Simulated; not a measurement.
# C on Rh(111): change of the work function

How does C on the fcc site change the work function of Rh(111) as the layer fills?

Program: an electronic-structure code. Level of theory: plane-wave DFT, PBE, built-in PAW. Results are calculated unless marked as measured.

**1. The starting structure**

The cell holds 4 atoms: 4 Rh. Cell: a = 2.687 Å, b = 2.687 Å, c = 24.582 Å, α = 90.0°, β = 90.0°, γ = 60.0°. Vacuum lies along c.

**2. The clean slab**

The bare slab comes first, as the zero from which every change is counted. The two lowest layers are held at bulk places and the upper ones relax. The dipole correction removes the false field that a one-sided slab makes across the periodic vacuum, so each face gets a flat vacuum level of its own.

input.yaml reads:

```yaml
crystal:
  lattice:
    - [2.6870057685, 0.0, 0.0]
    - [1.3435028843, 2.3270152556, 0.0]
    - [0.0, 0.0, 24.5817930688]
  atoms:
    - { symbol: Rh, position: [0.0, 0.0, 0.3661246344] }
    - { symbol: Rh, position: [0.3333333333, 0.3333333333, 0.4553748781] }
    - { symbol: Rh, position: [0.6666666667, 0.6666666667, 0.5446251219] }
    - { symbol: Rh, position: [0.0, 0.0, 0.6338753656] }
kpoints:
  mp_grid: { grid: [12, 12, 1] }
hamiltonian:
  xc: pbe
scf:
  occupations: { method: fermi_dirac, width: 0.1 }
  convergence: { dr2_threshold: 1.0e-08 }
efield:
  axis: 3
  dipole_correction: true
  ramp_position: 0.97
  ramp_width: 0.06
relax:
  f_tol: 0.02
  max_steps: 60
  constraints: [{ sites: [0, 1] }]
output:
  write_potential: true
  write_density: true
  volumetric_format: npy
```

Run with:

```
$ dft run input.yaml --threads 4 --pin off --max-ram 16384MiB --backend cpu --events-out ev --progress --plain --runs-dir out
```

Numbers of over 12 decimals in the logs are rounded to 6 here.

Output:

```text
Engine: dft, aarch64-unknown-linux-gnu
Pseudopotentials: kind: paw
Pseudopotential: Rh, paw, valence charge 17, recommended cutoff 420 eV (normal), Rh.paw
Functional definition: PBE
  parameter kappa = 0.804
  parameter beta = 0.066725
  exchange = pbe_x(kappa = kappa, mu = beta*pi^2/3)
  correlation = pbe_c(beta = beta)
Crystal: 4 atoms, lattice volume = 153.703 Å³
Basis set: ecut = 420 eV, 3065 PW (Γ), exchange–correlation on 36×36×360 points (8 copies of the dense FFT grid, shifted against one another)
Bands: 41, of which v1, the nominal top of the filled ones, is band 34 counted from 1 (33 counted from 0)
Symmetry: 6 space group operations
k-points: 19 of 144 (time reversal used)
Non-local potential: Rh, projectors of the file, l = 0: 3, l = 1: 2, l = 2: 2, l = 3: 1
PAW form: soft (Blöchl's): semilocal exchange-correlation on the pseudo side does not see the compensation charge
PAW one-centre angular grid: Rh, 590 points (default); XC on 64 Gauss nodes
Initial density: superposition of atomic densities (neutral atoms: chi_scale 0, normalization atom), corrected by the library's trained network
Initial wavefunctions: pseudopotential atomic-orbital guess
Functional: x = pbe(κ = 0.804, μ = 0.219515), c = pbe(β = 0.066725)
SCF iter   1: F=—  HF=-25610.048058 eV  |F-HF|=—  |Δ(HF+E_count)|=         —  Δρ=3.00e-3  dr2=7.23e-3  ethr=1.77e-3  p=-0.000 e·Å  D=-1.92e-14 V/Å  ΔV_dip=0.00 eV  dr2_dipole=1.99e-7  V_vac-E_F(+/−)=4.98/4.98 eV  ⟨swp⟩=8.3  Hψ=3723  notcnv=0  defer=3
efield: sawtooth ramp at fractional position 0.9700 (set: `efield.ramp_position`, or a place that a band, a saddle search or an elastic batch's reference lends), width 0.0600; the density the first Hamiltonian is built on has a dipole p = -0.000 e·Å; the dipole correction subtracts the counter field D = -1.92e-14 V/Å, which shifts the + side's vacuum level by +0.00 eV against the − side's; the planar-averaged density in the ramp window peaks in size at 3.7e-6 e/Å³
preconditioner: auto → LDOS  [metal: Δε(μ)=0.005 eV  Ē_g=5.586 eV  σ=0.100 eV  W_gap=0.01  n_scr=18 (ndim 8)  ℏωp=18.0 eV  f_vac=0.588  D(μ)=6.30/eV (n_scr^D=38)  β→1.0]
SCF iter   2: F=—  HF=-25610.050255 eV  |F-HF|=—  |Δ(HF+E_count)|=   2.20e-3  Δρ=1.42e-3  dr2=2.83e-3  ethr=1.06e-5  p=0.000 e·Å  D=2.16e-5 V/Å  ΔV_dip=-0.00 eV  dr2_dipole=2.84e-7  V_vac-E_F(+/−)=5.18/5.18 eV  ⟨swp⟩=3.2  Hψ=1977  notcnv=0  defer=5
SCF iter   3: F=—  HF=-25610.049790 eV  |F-HF|=—  |Δ(HF+E_count)|=   4.66e-4  Δρ=6.39e-4  dr2=1.01e-3  ethr=4.16e-6  p=0.000 e·Å  D=7.89e-6 V/Å  ΔV_dip=-0.00 eV  dr2_dipole=2.56e-8  V_vac-E_F(+/−)=5.16/5.16 eV  ⟨swp⟩=3.1  Hψ=1662  notcnv=0  defer=5
SCF iter   4: F=—  HF=-25610.049607 eV  |F-HF|=—  |Δ(HF+E_count)|=   1.82e-4  Δρ=2.42e-4  dr2=8.22e-5  ethr=1.49e-6  p=0.000 e·Å  D=4.71e-6 V/Å  ΔV_dip=-0.00 eV  dr2_dipole=6.13e-10  V_vac-E_F(+/−)=5.17/5.17 eV  ⟨swp⟩=2.0  Hψ=1119  notcnv=0  defer=5
SCF iter   5: F=—  HF=-25610.049591 eV  |F-HF|=—  |Δ(HF+E_count)|=   1.68e-5  Δρ=6.97e-5  dr2=8.06e-6  ethr=1.21e-7  p=0.000 e·Å  D=3.22e-6 V/Å  ΔV_dip=-0.00 eV  dr2_dipole=2.45e-10  V_vac-E_F(+/−)=5.17/5.17 eV  ⟨swp⟩=2.5  Hψ=1423  notcnv=0  defer=5
SCF iter   6: F=—  HF=-25610.049590 eV  |F-HF|=—  |Δ(HF+E_count)|=   6.64e-7  Δρ=1.34e-5  dr2=5.18e-7  ethr=1.18e-8  p=0.000 e·Å  D=1.21e-6 V/Å  ΔV_dip=-0.00 eV  dr2_dipole=9.29e-12  V_vac-E_F(+/−)=5.17/5.17 eV  ⟨swp⟩=2.1  Hψ=1270  notcnv=0  defer=5
SCF iter   7: F=—  HF=-25610.049590 eV  |F-HF|=—  |Δ(HF+E_count)|=   2.79e-7  Δρ=5.14e-6  dr2=1.23e-7  ethr=7.62e-10  p=0.000 e·Å  D=5.79e-7 V/Å  ΔV_dip=-0.00 eV  dr2_dipole=1.73e-12  V_vac-E_F(+/−)=5.17/5.17 eV  ⟨swp⟩=3.3  Hψ=1732  notcnv=0  defer=5
SCF iter   8: F=—  HF=-25610.049590 eV  |F-HF|=—  |Δ(HF+E_count)|=   5.12e-8  Δρ=1.84e-6  dr2=1.43e-8  ethr=1.82e-10  p=0.000 e·Å  D=2.16e-7 V/Å  ΔV_dip=-0.00 eV  dr2_dipole=2.19e-13  V_vac-E_F(+/−)=5.17/5.17 eV  ⟨swp⟩=2.2  Hψ=975  notcnv=0  defer=5
SCF iter   9: F=-25610.049590 eV  HF=-25610.049590 eV  |F-HF|=2.91e-9  |Δ(HF+E_count)|=   5.47e-9  Δρ=5.56e-7  dr2=7.73e-10  ethr=1.47e-11  p=0.000 e·Å  D=8.59e-8 V/Å  ΔV_dip=-0.00 eV  dr2_dipole=7.15e-13  V_vac-E_F(+/−)=5.17/5.17 eV  ⟨swp⟩=9.8  Hψ=5462  notcnv=0
SCF 1 converged in 9 iterations: F = -25610.049590 eV  dr2 = 7.73e-10
  greatest PAW one-centre occupation: 1.000 electrons in one spin orbital (limit 2), on the Rh atom at site 2 (counted from 0), in its partial waves of l = 0
relax step   1: F+E_penalty+E_count = -25610.04959025 eV  Δ(F+E_penalty+E_count) = +0.000e0 eV  max|allowed force component| = 3.499e-2 eV/Å  Δτ_max = 0.0000 Å  (9 SCF iters, accepted)
Initial density: handed on by an earlier stage of this run
Initial wavefunctions: those handed on with the density
iter 1 solved again at ethr=2.02e-5 eV; its pass at ethr=3.10e-3 eV (dr2=1.37e-2 eV) is discarded
SCF iter   1: F=—  HF=-25610.049956 eV  |F-HF|=—  |Δ(HF+E_count)|=         —  Δρ=1.41e-3  dr2=1.32e-2  ethr=2.02e-5  p=-0.000 e·Å  D=-1.72e-8 V/Å  ΔV_dip=0.00 eV  dr2_dipole=4.55e-3  V_vac-E_F(+/−)=5.17/5.17 eV  ⟨swp⟩=1.3  Hψ=2099  notcnv=0  defer=5
efield: sawtooth ramp at fractional position 0.9700 (set: `efield.ramp_position`, or a place that a band, a saddle search or an elastic batch's reference lends), width 0.0600; the density the first Hamiltonian is built on has a dipole p = -0.000 e·Å; the dipole correction subtracts the counter field D = -1.72e-8 V/Å, which shifts the + side's vacuum level by +0.00 eV against the − side's; the planar-averaged density in the ramp window peaks in size at 1.1e-6 e/Å³
preconditioner: auto → LDOS  [metal: Δε(μ)=0.011 eV  Ē_g=5.583 eV  σ=0.100 eV  W_gap=0.03  n_scr=18 (ndim 8)  ℏωp=18.0 eV  f_vac=0.589  D(μ)=6.28/eV (n_scr^D=38)  β→1.0]
SCF iter   2: F=—  HF=-25610.049812 eV  |F-HF|=—  |Δ(HF+E_count)|=   1.45e-4  Δρ=5.73e-4  dr2=4.48e-4  ethr=1.95e-5  p=-0.000 e·Å  D=-7.30e-5 V/Å  ΔV_dip=0.00 eV  dr2_dipole=6.02e-5  V_vac-E_F(+/−)=5.17/5.17 eV  ⟨swp⟩=1.3  Hψ=785  notcnv=0  defer=5
SCF iter   3: F=—  HF=-25610.049720 eV  |F-HF|=—  |Δ(HF+E_count)|=   9.20e-5  Δρ=3.44e-4  dr2=2.78e-4  ethr=6.58e-7  p=0.000 e·Å  D=3.36e-4 V/Å  ΔV_dip=-0.01 eV  dr2_dipole=5.68e-5  V_vac-E_F(+/−)=5.16/5.17 eV  ⟨swp⟩=3.8  Hψ=1937  notcnv=0  defer=5
SCF iter   4: F=—  HF=-25610.049680 eV  |F-HF|=—  |Δ(HF+E_count)|=   4.00e-5  Δρ=4.06e-5  dr2=4.97e-6  ethr=4.09e-7  p=0.000 e·Å  D=1.14e-4 V/Å  ΔV_dip=-0.00 eV  dr2_dipole=1.06e-8  V_vac-E_F(+/−)=5.17/5.17 eV  ⟨swp⟩=2.0  Hψ=1120  notcnv=0  defer=5
SCF iter   5: F=—  HF=-25610.049673 eV  |F-HF|=—  |Δ(HF+E_count)|=   6.23e-6  Δρ=1.60e-5  dr2=7.23e-7  ethr=7.30e-9  p=0.000 e·Å  D=1.16e-4 V/Å  ΔV_dip=-0.00 eV  dr2_dipole=1.40e-8  V_vac-E_F(+/−)=5.17/5.17 eV  ⟨swp⟩=3.6  Hψ=1778  notcnv=0  defer=5
SCF iter   6: F=—  HF=-25610.049674 eV  |F-HF|=—  |Δ(HF+E_count)|=   4.90e-7  Δρ=5.88e-6  dr2=1.11e-7  ethr=1.06e-9  p=0.000 e·Å  D=1.19e-4 V/Å  ΔV_dip=-0.00 eV  dr2_dipole=8.70e-9  V_vac-E_F(+/−)=5.17/5.17 eV  ⟨swp⟩=2.1  Hψ=1053  notcnv=0  defer=5
SCF iter   7: F=-25610.049674 eV  HF=-25610.049674 eV  |F-HF|=3.74e-8  |Δ(HF+E_count)|=   1.26e-7  Δρ=1.67e-6  dr2=5.94e-9  ethr=1.47e-11  p=0.000 e·Å  D=1.18e-4 V/Å  ΔV_dip=-0.00 eV  dr2_dipole=2.05e-11  V_vac-E_F(+/−)=5.17/5.17 eV  ⟨swp⟩=8.8  Hψ=6148  notcnv=0
SCF 2 converged in 7 iterations: F = -25610.049674 eV  dr2 = 5.94e-9
relax step   2: F+E_penalty+E_count = -25610.04967410 eV  Δ(F+E_penalty+E_count) = -8.384e-5 eV  max|allowed force component| = 2.244e-2 eV/Å  Δτ_max = 0.0127 Å  (7 SCF iters, accepted)
SCF iter   1: F=—  HF=-25610.049763 eV  |F-HF|=—  |Δ(HF+E_count)|=         —  Δρ=5.17e-4  dr2=1.81e-3  ethr=2.64e-5  p=0.000 e·Å  D=1.18e-4 V/Å  ΔV_dip=-0.00 eV  dr2_dipole=6.21e-4  V_vac-E_F(+/−)=5.17/5.17 eV  ⟨swp⟩=2.1  Hψ=1238  notcnv=0  defer=5
efield: sawtooth ramp at fractional position 0.9700 (set: `efield.ramp_position`, or a place that a band, a saddle search or an elastic batch's reference lends), width 0.0600; the density the first Hamiltonian is built on has a dipole p = 0.000 e·Å; the dipole correction subtracts the counter field D = 1.18e-4 V/Å, which shifts the + side's vacuum level by -0.00 eV against the − side's; the planar-averaged density in the ramp window peaks in size at 9.0e-7 e/Å³
preconditioner: auto → LDOS  [metal: Δε(μ)=0.011 eV  Ē_g=5.578 eV  σ=0.100 eV  W_gap=0.03  n_scr=18 (ndim 8)  ℏωp=18.0 eV  f_vac=0.589  D(μ)=6.28/eV (n_scr^D=38)  β→1.0]
SCF iter   2: F=—  HF=-25610.049743 eV  |F-HF|=—  |Δ(HF+E_count)|=   2.08e-5  Δρ=1.96e-4  dr2=5.12e-5  ethr=2.66e-6  p=0.000 e·Å  D=1.57e-4 V/Å  ΔV_dip=-0.00 eV  dr2_dipole=7.88e-6  V_vac-E_F(+/−)=5.17/5.17 eV  ⟨swp⟩=1.2  Hψ=936  notcnv=0  defer=5
SCF iter   3: F=—  HF=-25610.049729 eV  |F-HF|=—  |Δ(HF+E_count)|=   1.37e-5  Δρ=1.13e-4  dr2=3.33e-5  ethr=7.53e-8  p=0.000 e·Å  D=2.72e-6 V/Å  ΔV_dip=-0.00 eV  dr2_dipole=7.51e-6  V_vac-E_F(+/−)=5.17/5.17 eV  ⟨swp⟩=3.4  Hψ=1737  notcnv=0  defer=5
SCF iter   4: F=—  HF=-25610.049724 eV  |F-HF|=—  |Δ(HF+E_count)|=   4.52e-6  Δρ=1.39e-5  dr2=6.45e-7  ethr=4.89e-8  p=0.000 e·Å  D=7.60e-5 V/Å  ΔV_dip=-0.00 eV  dr2_dipole=1.24e-8  V_vac-E_F(+/−)=5.17/5.17 eV  ⟨swp⟩=2.0  Hψ=1111  notcnv=0  defer=5
SCF iter   5: F=—  HF=-25610.049722 eV  |F-HF|=—  |Δ(HF+E_count)|=   2.95e-6  Δρ=5.64e-6  dr2=9.33e-8  ethr=9.48e-10  p=0.000 e·Å  D=7.48e-5 V/Å  ΔV_dip=-0.00 eV  dr2_dipole=3.73e-9  V_vac-E_F(+/−)=5.17/5.17 eV  ⟨swp⟩=3.6  Hψ=1645  notcnv=0  defer=5
SCF iter   6: F=—  HF=-25610.049722 eV  |F-HF|=—  |Δ(HF+E_count)|=   1.30e-7  Δρ=1.95e-6  dr2=1.17e-8  ethr=1.37e-10  p=0.000 e·Å  D=7.30e-5 V/Å  ΔV_dip=-0.00 eV  dr2_dipole=7.61e-10  V_vac-E_F(+/−)=5.17/5.17 eV  ⟨swp⟩=2.2  Hψ=1093  notcnv=0  defer=5
SCF iter   7: F=-25610.049722 eV  HF=-25610.049722 eV  |F-HF|=9.63e-9  |Δ(HF+E_count)|=   1.96e-8  Δρ=6.17e-7  dr2=1.05e-9  ethr=1.47e-11  p=0.000 e·Å  D=7.30e-5 V/Å  ΔV_dip=-0.00 eV  dr2_dipole=6.42e-13  V_vac-E_F(+/−)=5.17/5.17 eV  ⟨swp⟩=9.8  Hψ=5444  notcnv=0
SCF 3 converged in 7 iterations: F = -25610.049722 eV  dr2 = 1.05e-9
relax step   3: F+E_penalty+E_count = -25610.04972167 eV  Δ(F+E_penalty+E_count) = -4.757e-5 eV  max|allowed force component| = 3.975e-4 eV/Å  Δτ_max = 0.0047 Å  (7 SCF iters, accepted)
NSCF: frozen V_eff on 19 k-points
the band table was solved once a step of the walk had ended and its energy, with any forces and stress, was formed, with the checks that follow a solve (3909 applications of the Hamiltonian). They found nothing against the state; the energy, forces and stress were not computed again (output.eigenvalues in the input reference)
WARN: The output density's exchange-correlation potential varies sharply where the density is thin. Do not read a vacuum level from v_tot or v_xc, or from such a field of the output density. On a cell that repeats whose density bears no net charge and no dipole along the vacuum's axis use v_es (v_loc + v_h of the components); under efield.dipole_correction with no amplitude use v_es + v_field, which holds any externa [...]
SCF converged after 7 iterations
Free energy (F): -25610.049722 eV
Harris-Foulkes:  -25610.049722 eV  (|F-HF|=9.63e-9)
Internal energy: -25609.837670 eV  (E = F + TS)
E sigma→0 (E₀):  -25609.943696 eV
Entropy (-TS):   -0.212052 eV (-53.013 meV/atom)
Fermi energy:    4.706112 eV
Dipole field:    D = 0.000072 V/Å  (p = 0.000061 e·Å, saw-weighted, corrected)
Work function:   Φ+ = 5.1674 eV   Φ− = 5.1692 eV
Levels:          The Fermi level and band energies are counted from a zero that moves with the ramp; work functions are not
--- Per-component energies (eV) ---
  E_band       = -1526.571688
  E_kinetic    = 2290.090185
  E_local      = -122491.003598  (includes V_loc(G=0)·N_el)
  E_nonlocal   = 1421.302643
  E_hartree    = 59724.727791
  E_xc         = -884.908045
  E_vxc        = -1110.509521  (∫ρ·V_xc dr)
  E_paw        = -14348.611587  (= ΣΔE_a)
  E_vpaw       = -1085.912723  (= ΣTr[D̂ρ^β])
  E_aug_tail   = 0.003404  (compensation charges beyond the density's cutoff)
  E_efield     = 0.000000  (sawtooth field / dipole correction)
  E_vefield    = 0.000014  (∫n·V_field dr)
  E_ewald      = 48678.561538
  E_smearing   = -0.212052  (= −TS)
  E_closure    = -0.000000  (closes the sum)
  Σ components = -25610.049722   (vs F -25610.049722, Δ=0.00e0)
--- Forces (eV/Å), atoms counted from 1 ---
  atom   1  Rh    -0.00000000     0.00000000     0.03097946
  atom   2  Rh    -0.00000000    -0.00000000    -0.03084720
  atom   3  Rh    -0.00000000     0.00000000    -0.00039750
  atom   4  Rh     0.00000000    -0.00000000     0.00027289
  max |Σ_I F_I| component: 7.64e-6 eV/Å
--- Band table (eV; the first three rows and the last of 19) ---
  k-point 0: bands = [... 30 lower, 2.7526, 3.6994, 3.6994, 3.9980, 3.9980, 4.7099, 4.7099, 4.8205, ... 3 higher]
  k-point 1: bands = [... 30 lower, 2.5536, 3.5756, 3.5774, 3.8488, 4.0260, 4.1381, 4.5315, 4.7073, ... 3 higher]
  k-point 2: bands = [... 30 lower, 2.9651, 3.0842, 3.3252, 3.5013, 3.8110, 4.0323, 4.6964, 5.0882, ... 3 higher]
  k-point 18: bands = [... 30 lower, 3.6443, 3.6486, 4.5244, 4.8653, 4.9521, 4.9529, 11.6585, 11.8523, ... 3 higher]
--- Relaxed structure (3 steps of the walk, 3 accepted, 0 SCFs on fresh bases) ---
  F+E_penalty+E_count = -25610.04972167 eV   max|allowed force component| = 3.975e-4 eV/Å
  atoms:
    - { symbol: Rh, position: [0.0, 0.0, 0.3661246344] }
    - { symbol: Rh, position: [0.333333, 0.333333, 0.455375] }
    - { symbol: Rh, position: [0.666667, 0.666667, 0.544472] }
    - { symbol: Rh, position: [0, 0, 0.633551] }
```

The job ended after 8.8 s (4 threads of Arm Neoverse V1, shared host; peak memory 0.46 GiB; 34 s of CPU time).

The steps of the relaxation:

```
step  energy less that of the first step (eV)  largest force component (eV/Å)
   1                                   0.0000                          0.0350
   2                                  -0.0001                          0.0224
   3                                  -0.0001                          0.0004
```

Forces are held to the 6 operations that the run works with; a distortion that breaks them can't arise in this run.

This step gave:

| Item | Value |
| --- | --- |
| energy at zero smearing | -25609.9437 eV |
| work function, upper face | 5.167 eV |
| dipole along the normal | 6.10e-5 e·Å |

Running mean over 2.194 Å of the planar mean; the ramp of the sawtooth is left out. Electron's electrostatic potential energy less the Fermi level against z:

```
z (Å)  electron's electrostatic potential energy less the Fermi level (eV)
  3.5                                                                 5.17
  4.0                                                                 5.17
  4.5                                                                 5.17
  5.0                                                                 5.16
  5.5                                                                 5.15
  6.0                                                                 5.10
  6.5                                                                 4.90
  7.0                                                                 4.16
  7.5                                                                0.989
  8.0                                                                -5.57
  8.5                                                                -11.0
  9.0                                                                -12.7
  9.5                                                                -13.0
 10.0                                                                -13.1
 10.5                                                                -13.1
 11.0                                                                -13.2
 11.5                                                                -13.3
 12.0                                                                -13.3
 12.5                                                                -13.3
 13.0                                                                -13.3
 13.5                                                                -13.2
 14.0                                                                -13.2
 14.5                                                                -13.1
 15.0                                                                -13.0
 15.5                                                                -12.8
 16.0                                                                -11.5
 16.5                                                                -6.58
 17.0                                                                0.143
 17.5                                                                 3.93
 18.0                                                                 4.85
 18.5                                                                 5.08
 19.0                                                                 5.14
 19.5                                                                 5.16
 20.0                                                                 5.17
 20.5                                                                 5.17
 21.0                                                                 5.17
 21.5                                                                 5.17
```

The relaxation took 3 steps and lowered the energy by 1.3e-4 eV; the largest force on the free atoms ends at 4.0e-4 eV/Å.

The work function of the upper face is 5.17 eV.

(Continued in part 2 of 4.)

[Logs are printed without paths, hosts, clocks, repeated set-up lines and the standing remarks that a program may print on its own settings, such as how far it seeks lower states.]

[Hosts, paths, dates, database ids (printed as entryN), source tags and the programs' standing remarks are cut or masked in the printed files.]

[Maps of the electrostatic potential energy from the program leave out the sawtooth potential of an applied field or a dipole correction, so their vacuum need not be flat; planar profiles and work functions include it.]
